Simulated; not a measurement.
**BaTiO3 (Barioperovskite, Amm2): modes against biaxial strain in the (001) plane, that of a and b**

Aim: how do the optical modes of BaTiO3 (Barioperovskite, Amm2) shift and split under this strain?

Main program and level: unnamed code; DFT LDA, scalar-relativistic, plane waves, PAW; PAW set soft_1.

**1. Starting point**

Symmetry: Amm2, No. 38, orthorhombic system. The conventional cell has a = 3.986 Å, b = 5.674 Å, c = 5.690 Å, α = 90.00°, β = 90.00°, γ = 90.00°. O has 2 Ti at 2.00 Å and 4 Ba at 2.77 to 2.92 Å nearest. Nearest to O lie 2 Ti at 1.93 to 2.09 Å and 4 Ba at 2.81 to 2.84 Å. Nearest to Ti lie 6 O at 1.93 to 2.09 Å. Nearest to Ba lie 12 O at 2.77 to 2.92 Å. Farther neighbours and most contacts between anions are not listed.

**2. A rough relaxation first**

A rough relaxation comes first, because large forces or stress need no tight tolerances yet.

input.yaml reads:

```yaml
crystal:
  lattice:
    - [3.9855, 0.0, 0.0]
    - [0.0, 2.8369, 2.84515]
    - [0.0, -2.8369, 2.84515]
  atoms:
    - { symbol: O, position: [0.0, 0.4874, 0.4874] }
    - { symbol: O, position: [0.5, 0.50524, 0.99184] }
    - { symbol: O, position: [0.5, 0.99184, 0.50524] }
    - { symbol: Ti, position: [0.5, 0.5124, 0.5124] }
    - { symbol: Ba, position: [0.0, 0.0, 0.0] }
kpoints:
  mp_grid: { grid: [6, 6, 6] }
hamiltonian:
  xc: lda
  pseudopotentials: { kind: paw, paw: { folder: soft_1 }, xc_functional: pbe }
scf:
  occupations: { method: gaussian, width: 0.1 }
output:
  forces: true
  stress: true
  eigenvalues: true
relax:
  adjacent_minimum: "off"
  f_tol: 0.05
  max_steps: 80
  cell: { stress_tol: 0.5 }
```

Launch:

```bash
dft run input.yaml --threads 8 --pin off --max-ram 20480MiB --backend cpu --events-out ev --progress --plain --runs-dir out
```

Numbers of over 12 decimals in the logs are rounded to 6 here.

The log of the run:

```text
The last accepted step is kept in <dir> (removed where the run ends without a failure and the disk answers)
Engine: dft, aarch64-unknown-linux-gnu
Pseudopotentials: kind: paw
Pseudopotential: O, paw, valence charge 6, recommended cutoff 420 eV (normal), soft_1/O.paw
Pseudopotential: Ti, paw, valence charge 12, recommended cutoff 420 eV (normal), soft_1/Ti.paw
[...]
cell:  # Å, volume = 61.4738 Å³
    - [3.922116, 6.663293208482651e-18, 0]
    - [4.7429673825478116e-18, 2.796575, 2.802291]
    - [-4.742967382547873e-18, -2.796575, 2.802291]
  atoms:
    - { symbol: O, position: [0, 0.493702, 0.493702] }
    - { symbol: O, position: [0.5, 0.493815, 0.988508] }
    - { symbol: O, position: [0.5, 0.988508, 0.493815] }
    - { symbol: Ti, position: [0.5, 0.515646, 0.515646] }
    - { symbol: Ba, position: [0, 0.0052101, 0.0052101] }
[key lines of the parts left out:]
SCF converged after 6 iterations
Free energy (F): -9904.639949 eV
Fermi energy:    11.517328 eV
P = ⅓ Tr σ = -0.1874 GPa (-1.874 kbar)
```

Run time: 19 s. Hardware: 8 threads of Arm Neoverse N1, shared host; peak memory 0.54 GiB.

The steps of the relaxation:

| step | energy less that of the first step (eV) | largest force component (eV/Å) | pressure (GPa) | volume (Å³) |
| --- | --- | --- | --- | --- |
| 1 | 0.0000 | 0.3166 | -8.62 | 64.34 |
| 2 | -0.0979 | 0.3951 | 1.17 | 60.94 |
| 3 | -0.1055 | 0.2112 | 0.60 | 61.04 |
| 4 | -0.1100 | 0.0758 | -0.14 | 61.31 |
| 5 | -0.1104 | 0.0763 | 0.00 | 61.28 |
| 6 | -0.1107 | 0.0678 | -0.11 | 61.36 |
| 7 | -0.1110 | 0.0190 | 0.01 | 61.47 |
| 8* | -0.1032 | 0.0195 | -0.19 | 61.47 |

Relaxation steps marked * repeat the geometry before them on a plane-wave basis chosen anew for their cell, so energy and pressure can jump there.

The run keeps the 4 symmetry operations that it works with, so distortions that break them were not tested.

| conventional cell, symmetrised | before | after | change |
| --- | --- | --- | --- |
| a (Å) | 3.986 | 3.922 | -1.6 % |
| b (Å) | 5.674 | 5.593 | -1.4 % |
| c (Å) | 5.690 | 5.605 | -1.5 % |
| volume (Å³/atom) | 12.87 | 12.29 | -4.5 % |

The atoms that moved most (Å, as changes of fractional coordinates times the final cell):

| atom | dx | dy | dz | length |
| --- | --- | --- | --- | --- |
| O2 | 0.000 | -0.023 | -0.041 | 0.047 |
| O3 | 0.000 | 0.023 | -0.041 | 0.047 |
| O1 | 0.000 | 0.000 | 0.035 | 0.035 |
| Ba5 | 0.000 | 0.000 | 0.029 | 0.029 |
| Ti4 | 0.000 | 0.000 | 0.018 | 0.018 |

Final coordinates:

```xyz
5
Lattice="3.9221 0.0000 0.0000 0.0000 2.7966 2.8023 0.0000 -2.7966 2.8023" Properties=species:S:1:pos:R:3 pbc="T T T"
O     0.0000    0.0000    2.7670
O     1.9611   -1.3834    4.1539
O     1.9611    1.3834    4.1539
Ti    1.9611    0.0000    2.8900
Ba    0.0000    0.0000    0.0292
```

Numbers from this step:

| Property | Result |
| --- | --- |
| pressure | -0.1874 GPa |
| gap on the k-mesh | 2.045 eV |
| volume per atom | 12.29 Å³ |

In this step the volume went from 12.87 to 12.29 Å³/atom.

**3. Bringing the structure to rest**

Harmonic phonons are second derivatives at a point where the forces vanish, and they are wanted at zero stress, so atoms and cell are relaxed first.

input.yaml reads:

```yaml
crystal:
  lattice:
    - [3.9221160255, 0.0, 0.0]
    - [0.0, 2.796575344, 2.8022910327]
    - [0.0, -2.796575344, 2.8022910327]
  atoms:
    - { symbol: O, position: [0.0, 0.4937021781, 0.4937021781] }
    - { symbol: O, position: [0.5, 0.4938145003, 0.9885076675] }
    - { symbol: O, position: [0.5, 0.9885076675, 0.4938145003] }
    - { symbol: Ti, position: [0.5, 0.5156455505, 0.5156455505] }
    - { symbol: Ba, position: [0.0, 0.0052101035, 0.0052101035] }
kpoints:
  mp_grid: { grid: [8, 8, 8] }
hamiltonian:
  xc: lda
  pseudopotentials: { kind: paw, paw: { folder: soft_1 }, xc_functional: pbe }
scf:
  occupations: { method: gaussian, width: 0.02 }
output:
  forces: true
  stress: true
  eigenvalues: true
relax:
  adjacent_minimum: "off"
  f_tol: 0.005
  max_steps: 80
  cell: { stress_tol: 0.05 }
```

The log of the run:

```text
[...]
Crystal: 5 atoms, lattice volume = 61.474 Å³
Basis set: ecut = 420 eV, 1213 PW (Γ)
Bands: 25, of which v1, the nominal top of the filled ones, is band 20 counted from 1 (19 counted from 0)
Symmetry: 4 space group operations
[...]
k-points: 105 of 512 (time reversal used)
[...]
cell:  # Å, volume = 61.3830 Å³
    - [3.924029, 0, -4.620092504507112e-19]
    - [-3.300984395017763e-19, 2.794421, 2.798942]
    - [-3.3009843950178508e-19, -2.794421, 2.798942]
  atoms:
    - { symbol: O, position: [0, 0.493343, 0.493343] }
    - { symbol: O, position: [0.5, 0.494508, 0.988937] }
    - { symbol: O, position: [0.5, 0.988937, 0.494508] }
    - { symbol: Ti, position: [0.5, 0.515040, 0.515040] }
    - { symbol: Ba, position: [0, 0.00505343, 0.00505343] }
[key lines of the parts left out:]
SCF converged after 8 iterations
Free energy (F): -9904.640026 eV
Fermi energy:    11.531059 eV
P = ⅓ Tr σ = -0.0196 GPa (-0.196 kbar)
```

Run time: 33 s. Hardware: 8 threads; peak memory 0.6 GiB.

The steps of the relaxation:

| step | energy less that of the first step (eV) | largest force component (eV/Å) | pressure (GPa) | volume (Å³) |
| --- | --- | --- | --- | --- |
| 1 | 0.0000 | 0.0181 | -0.19 | 61.47 |
| 2 | -0.0003 | 0.0090 | 0.02 | 61.41 |
| 3 | -0.0004 | 0.0167 | 0.04 | 61.40 |
| 4 | -0.0004 | 0.0109 | 0.00 | 61.41 |
| 5 | -0.0004 | 0.0442 | -0.02 | 61.31 |
| 6 | -0.0005 | 0.0020 | -0.01 | 61.38 |
| 7* | -0.0001 | 0.0020 | -0.02 | 61.38 |

Relaxation steps marked * repeat the geometry before them on a plane-wave basis chosen anew for their cell, so energy and pressure can jump there. Relaxation step 5 was tried and not accepted.

The run keeps the 4 symmetry operations that it works with, so distortions that break them were not tested.

| conventional cell, symmetrised | before | after | change |
| --- | --- | --- | --- |
| a (Å) | 3.922 | 3.924 | +0.0 % |
| b (Å) | 5.593 | 5.589 | -0.1 % |
| c (Å) | 5.605 | 5.598 | -0.1 % |
| volume (Å³/atom) | 12.29 | 12.28 | -0.1 % |

Final coordinates:

```xyz
5
Lattice="3.9240 0.0000 0.0000 0.0000 2.7944 2.7989 0.0000 -2.7944 2.7989" Properties=species:S:1:pos:R:3 pbc="T T T"
O     0.0000    0.0000    2.7617
O     1.9620   -1.3816    4.1521
O     1.9620    1.3816    4.1521
Ti    1.9620    0.0000    2.8831
Ba    0.0000    0.0000    0.0283
```

Numbers from this step:

```yaml
pressure: -0.01964 GPa
gap_on_the_k_mesh: 2.031 eV
volume_per_atom: 12.28 Å³
```

In this step the volume went from 12.29 to 12.28 Å³/atom.

**4. Tight relaxation**

Phonons need small forces and stress, so the relaxation is finished with tight tolerances on 8×8×8 k points.

input.yaml, the sections that differ from step 3:

```yaml
crystal:
  lattice:
    - [3.9240292215, 0.0, 0.0]
    - [0.0, 2.7944207248, 2.7989419089]
    - [0.0, -2.7944207248, 2.7989419089]
  atoms:
    - { symbol: O, position: [0.0, 0.4933427498, 0.4933427498] }
    - { symbol: O, position: [0.5, 0.4945075461, 0.9889366771] }
    - { symbol: O, position: [0.5, 0.9889366771, 0.4945075461] }
    - { symbol: Ti, position: [0.5, 0.5150396014, 0.5150396014] }
    - { symbol: Ba, position: [0.0, 0.0050534255, 0.0050534255] }
scf:
  occupations: { method: fixed }
relax:
  adjacent_minimum: "off"
  f_tol: 0.001
  max_steps: 60
  cell: { stress_tol: 0.01 }
# kpoints, hamiltonian, output: as in step 3
```

The log of the run:

```text
[...]
Crystal: 5 atoms, lattice volume = 61.383 Å³
Basis set: ecut = 420 eV, 1213 PW (Γ)
Bands: 25, of which v1, the nominal top of the filled ones, is band 20 counted from 1 (19 counted from 0)
Symmetry: 4 space group operations
[...]
k-points: 105 of 512 (time reversal used)
[...]
cell:  # Å, volume = 61.3782 Å³
    - [3.924190, 0, 0]
    - [0, 2.794054, 2.798976]
    - [0, -2.794054, 2.798976]
  atoms:
    - { symbol: O, position: [0, 0.493347, 0.493347] }
    - { symbol: O, position: [0.5, 0.494483, 0.988917] }
    - { symbol: O, position: [0.5, 0.988917, 0.494483] }
    - { symbol: Ti, position: [0.5, 0.515058, 0.515058] }
    - { symbol: Ba, position: [0, 0.00507426, 0.00507426] }
[key lines of the parts left out:]
SCF converged after 5 iterations
Free energy (F): -9904.640022 eV
Fermi energy:    10.516475 eV
P = ⅓ Tr σ = 0.0001 GPa (0.001 kbar)
```

Elapsed: 27 s, on 8 threads; peak memory 0.59 GiB; 3.4 min of CPU time.

Little changed from the start: no atom moved by 0.005 Å and no cell edge by 0.1 %.

Numbers from this step:

```yaml
pressure: 7.36e-5 GPa
gap_on_the_k_mesh: 2.032 eV
```

The largest force component left is 0.52 meV/Å and the pressure is 0.000 GPa, within the tolerances set. The cell now holds 12.28 Å³/atom.

**5. Modes at rest**

The modes at rest are the reference of the series, and the response to a field gives the dielectric tensor and the Born charges.

input.yaml, the sections that differ from step 4:

```yaml
crystal:
  lattice:
    - [3.9241903952, 0.0, 0.0]
    - [0.0, 2.7940537468, 2.7989758048]
    - [0.0, -2.7940537468, 2.7989758048]
  atoms:
    - { symbol: O, position: [0.0, 0.4933467968, 0.4933467968] }
    - { symbol: O, position: [0.5, 0.4944833334, 0.9889171114] }
    - { symbol: O, position: [0.5, 0.9889171114, 0.4944833334] }
    - { symbol: Ti, position: [0.5, 0.5150584947, 0.5150584947] }
    - { symbol: Ba, position: [0.0, 0.0050742636, 0.0050742636] }
output:
  eigenvalues: true
phonons:
  method: dfpt
  dielectric: true
  rigid_motions: translations
# kpoints, hamiltonian, scf: as in step 4
# relax: removed
```

The log of the run:

```text
[...]
Crystal: 5 atoms, lattice volume = 61.378 Å³
Basis set: ecut = 420 eV, 1213 PW (Γ), exchange–correlation on 54×54×54 points (8 copies of the dense FFT grid, shifted against one another)
Bands: 25, of which v1, the nominal top of the filled ones, is band 20 counted from 1 (19 counted from 0)
Symmetry: 4 space group operations
k-points: 260 of 512 (irreducible under 1 space group operation, time reversal used)
[...]
SCF iter   1: F=—  HF=-9905.107276 eV  |F-HF|=—  |Δ(HF+E_count)|=         —  Δρ=5.42e-2  dr2=1.87e0  ethr=3.10e-3  ⟨swp⟩=4.8  Hψ=25247  notcnv=0  defer=546
[...]
SCF iter  11: F=-9904.640021 eV  HF=-9904.640021 eV  |F-HF|=1.82e-12  |Δ(HF+E_count)|=  6.18e-11  Δρ=1.18e-7  dr2=1.06e-11  ethr=1.00e-12  ⟨swp⟩=11.8  Hψ=41330  notcnv=0
SCF 1 converged in 11 iterations: F = -9904.640021 eV  dr2 = 1.06e-11
[...]
NSCF: frozen V_eff on 2 k-points
DFPT response loops at Γ: preconditioner auto → none (the input reference at scf.mixing.eps_inf says where Resta's filter doesn't serve); β = 0.50; Broyden in place of MSR1
── the response to a field inside a basis, on 8×8×8 k-points: an SCF that follows is theirs, and a resumed run solves both again ──
Bands: 21, of which v1, the nominal top of the filled ones, is band 20 counted from 1 (19 counted from 0)
k-points: 80 of 512 (time reversal used)
[...]
Eigensolver: Dense (80 Hₖ)
SCF iter   1: F=—  HF=-9904.636538 eV  |F-HF|=—  |Δ(HF+E_count)|=         —  Δρ=4.73e-4  dr2=2.53e-5  ethr=1.00e-1
[...]
SCF iter   4: F=-9904.636529 eV  HF=-9904.636530 eV  |F-HF|=4.15e-8  |Δ(HF+E_count)|=   4.65e-7  Δρ=1.46e-5  dr2=7.45e-8  ethr=5.46e-9
SCF 1 converged in 4 iterations: F = -9904.636529 eV  dr2 = 7.45e-8
[...]
SCF converged after 11 iterations
Free energy (F): -9904.640021 eV
[...]
Internal energy: -9904.640021 eV  (E = F + TS)
E sigma→0 (E₀):  -9904.640021 eV
Fermi energy:    10.516474 eV
[...]
--- Band table (eV; the first three rows and the last of 260) ---
  k-point 0: bands = [... 16 lower, 9.2972, 10.2568, 10.2645, 10.3379, 12.5482, 12.6789, 12.7376, 15.0671, ... 1 higher]
  k-point 1: bands = [... 16 lower, 9.1786, 9.9360, 10.1662, 10.2530, 12.6193, 12.9274, 12.9707, 15.0756, ... 1 higher]
  k-point 2: bands = [... 16 lower, 8.8957, 9.3099, 9.9653, 10.0542, 12.6726, 13.5590, 13.5610, 15.0765, ... 1 higher]
  k-point 259: bands = [... 16 lower, 8.2201, 10.4324, 10.5065, 10.5165, 15.0476, 15.0686, 15.1215, 17.3963, ... 1 higher]
--- Phonons (Γ-DFPT): 12 representative perturbations + reference, on 260 of 512 k-points (Σ response iterations 37) ---
  k mesh reduced under 1 symmetry operation, with k and −k counted as one. Each operation leaves every solved perturbation unchanged. A smaller set is not considered because the run solves the response to a homogeneous field
  ASR residual: 5.252e-5 → 0.000e0 eV/Å²; symmetrization residual: 2.507e-5 eV/Å²
  ASR residual per site (eV/Å²): 5.25e-5 2.64e-5 2.64e-5 2.91e-5 4.34e-5
  Γ frequencies (cm⁻¹): -68.65 0.00 0.00 0.00 168.79 175.96 178.84 196.80 234.61 283.31 289.25 295.63 481.42 484.93 510.34
  ε∞ (high-frequency dielectric tensor):
        6.502587     0.000000     0.000000
        0.000000     6.312654     0.000000
        0.000000     0.000000     6.045328
  softest optical mode at Γ: -68.65 cm⁻¹; the repairs (sum rule, projections) moved no ω² at Γ by more than (2.70 cm⁻¹)²
  Born effective charges Z* (e; rows j = field, columns β = displacement):
    site 0:
        -5.62790    0.00000    0.00000
         0.00000   -2.06624    0.00000
         0.00000    0.00000   -2.07777
    site 1:
        -2.11769    0.00000    0.00000
         0.00000   -3.76718    1.64178
        -0.00000    1.52554   -3.48693
    site 2:
        -2.11769    0.00000    0.00000
         0.00000   -3.76718   -1.64178
        -0.00000   -1.52554   -3.48693
    site 3:
         7.09227    0.00000    0.00000
         0.00000    6.78264    0.00000
         0.00000    0.00000    6.25667
    site 4:
         2.77101    0.00000    0.00000
         0.00000    2.81796    0.00000
         0.00000    0.00000    2.79496
  Z* charge neutrality: 8.859e-4 e pre-enforcement
  solved inside a basis spanned on kpoints, on 8×8×8 k-points, its susceptibility summed on 12×12×12: ε∞ is read to err by 1.8e-2, Z* by 3.4e-2 e (field_mesh: kpoints solves on kpoints); Z* is corrected for what the basis lacks
  optical modes at Γ without the LO–TO term, one row a degenerate level:
      ω (cm⁻¹)  modes    IR ((D/Å)²/amu)
        -68.65      1            77.6077
        168.79      1            32.9776
        175.96      1             8.7709
        178.84      1             1.5896
        196.80      1            37.6043
        234.61      1            50.4166
        283.31      1             0.1018
        289.25      1             0.0000
        295.63      1             0.0539
        481.42      1             4.9433
        484.93      1             7.6826
        510.34      1             8.9417
  optical modes at Γ + LO–TO along q̂ = [1.0000, 0.0000, 0.0000]:
      ω (cm⁻¹)  modes    IR ((D/Å)²/amu)
        168.79      1            32.9776
        175.96      1             8.7709
        176.55      1             0.0143
        196.80      1            37.6043
        234.61      1            50.4166
        283.31      1             0.1018
        289.25      1             0.0000
        295.63      1             0.0539
        453.69      1             3.8254
        484.93      1             7.6826
[...]
optical modes at Γ + LO–TO along q̂ = [0.0000, 1.0000, 0.0000]:
      ω (cm⁻¹)  modes    IR ((D/Å)²/amu)
[...]
optical modes at Γ + LO–TO along q̂ = [0.0000, 0.0000, 1.0000]:
      ω (cm⁻¹)  modes    IR ((D/Å)²/amu)
        -68.65      1            77.6077
        168.79      1            32.9776
        178.84      1             1.5896
        185.15      1             0.0331
        196.80      1            37.6043
        283.31      1             0.1018
        289.25      1             0.0000
        295.57      1             0.0007
        462.44      1             4.7419
        481.42      1             4.9433
        484.93      1             7.6826
        700.20      1            63.4072
```

Run time: 3.5 min. Hardware: 8 threads; peak memory 2 GiB.

Numbers from this step:

| Property | Result |
| --- | --- |
| sum-rule residual before enforcement | 5.25e-5 eV/Å² |
| miss of the charge sum rule | 8.86e-4 e |
| estimated error of the dielectric tensor | 0.01842 |
| estimated error of the Born charges | 0.03354 e |
| point group | mm2 |
| highest optical mode at the zone centre (no LO-TO term) | 510.3 cm⁻¹ |
| lowest optical zone-centre mode | -68.65 cm⁻¹ |
| mean high-frequency dielectric constant | 6.287 |
| largest Born charge (third of the trace) | 6.711 e |
| top of the zone-centre spectrum with the field | 705.6 cm⁻¹ |

Without the LO-TO term. Patterns of degenerate modes are one choice out of their space. The modes at Γ (shares of kinetic energy by element, %) (negative means imaginary):

| mode | frequency (cm⁻¹) | symmetry | O % | Ti % | Ba % |
| --- | --- | --- | --- | --- | --- |
| 1 | -68.7 | B1 | 55 | 45 | 0 |
| 2 | 0.0 | acoustic | 21 | 21 | 59 |
| 3 | 0.0 | acoustic | 21 | 21 | 59 |
| 4 | 0.0 | acoustic | 21 | 21 | 59 |
| 5 | 168.8 | B2 | 69 | 1 | 30 |
| 6 | 176.0 | A1 | 43 | 17 | 40 |
| 7 | 178.8 | B1 | 26 | 33 | 41 |
| 8 | 196.8 | B2 | 11 | 78 | 11 |
| 9 | 234.6 | A1 | 37 | 62 | 1 |
| 10 | 283.3 | B2 | 100 | 0 | 0 |
| 11 | 289.2 | A2 | 100 | 0 | 0 |
| 12 | 295.6 | A1 | 100 | 0 | 0 |
| 13 | 481.4 | B1 | 99 | 1 | 0 |
| 14 | 484.9 | B2 | 100 | 0 | 0 |
| 15 | 510.3 | A1 | 100 | 0 | 0 |

Displacements in mode 1 (-68.7 cm⁻¹), the largest set to 1:
```
O1  -1.00  0.00  0.00
O2  -0.67  0.00  0.00
O3  -0.67  0.00  0.00
Ti4  0.72  0.00  0.00
Ba5  0.02  0.00  0.00
```

Displacements in mode 7 (178.8 cm⁻¹), the largest set to 1:
```
O1  -0.81  0.00  0.00
O2  -0.92  0.00  0.00
O3  -0.92  0.00  0.00
Ti4 -1.00  0.00  0.00
Ba5  0.66  0.00  0.00
```

Optical modes at the zone centre, without and with the macroscopic field of the longitudinal modes; each column is sorted by frequency, so a row need not hold one and the same mode. Modes with and without the field, by row:

| rank among optical modes | no field (cm⁻¹) | q along (1, 0, 0) (cm⁻¹) | q along (0, 1, 0) (cm⁻¹) | q along (0, 0, 1) (cm⁻¹) |
| --- | --- | --- | --- | --- |
| 1 | -68.7 | 168.8 | -68.7 | -68.7 |
| 2 | 168.8 | 176 | 176 | 168.8 |
| 3 | 176 | 176.6 | 178.8 | 178.8 |
| 4 | 178.8 | 196.8 | 182.2 | 185.2 |
| 5 | 196.8 | 234.6 | 234.6 | 196.8 |
| 6 | 234.6 | 283.3 | 283.2 | 283.3 |
| 7 | 283.3 | 289.2 | 289.2 | 289.2 |
| 8 | 289.2 | 295.6 | 295.6 | 295.6 |
| 9 | 295.6 | 453.7 | 450.4 | 462.4 |
| 10 | 481.4 | 484.9 | 481.4 | 481.4 |
| 11 | 484.9 | 510.3 | 510.3 | 484.9 |
| 12 | 510.3 | 686.8 | 705.6 | 700.2 |

Born charge (rows field, columns displacement) (e), principal values of the symmetric part by kind of site:

| atom | atoms with these values | low | middle | high | mean |
| --- | --- | --- | --- | --- | --- |
| O1 | 1 | -5.63 | -2.08 | -2.07 | -3.26 |
| O2 | 2 | -5.22 | -2.12 | -2.04 | -3.12 |
| Ti4 | 1 | 6.26 | 6.78 | 7.09 | 6.71 |
| Ba5 | 1 | 2.77 | 2.79 | 2.82 | 2.79 |

In full for O1:

```
-5.63  0.00  0.00
 0.00 -2.07  0.00
 0.00  0.00 -2.08
```

High-frequency dielectric tensor:

```
6.50 0.00 0.00
0.00 6.31 0.00
0.00 0.00 6.05
```

Transverse modes; imaginary modes are left out. Lines of the infrared spectrum (strongest = 100):

| position (cm⁻¹) | label | relative intensity |
| --- | --- | --- |
| 169 | B2 | 65 |
| 176 | A1 | 17 |
| 179 | B1 | 3.2 |
| 197 | B2 | 75 |
| 235 | A1 | 100 |
| 283 | B2 | 0.2 |
| 289 | A2 | 0.0 |
| 296 | A1 | 0.1 |
| 481 | B1 | 10 |
| 485 | B2 | 15 |
| 510 | A1 | 18 |

Before it was imposed, the acoustic sum rule was missed by 5.3e-5 eV/Å² and the charge sum rule by 8.9e-4 e. Small misses are needed for a sound result but don't prove that mesh and cutoff are converged. The lowest optical mode is imaginary, 68.7i cm⁻¹, so the energy falls along it.

(Part 1 of 3 ends here.)

[Logs are printed without paths, hosts, clocks, repeated set-up lines and the standing remarks that a program may print on its own settings, such as how far it seeks lower states.]

[Hosts, paths, dates, database ids (printed as entryN), source tags and the programs' standing remarks are cut or masked in the printed files.]
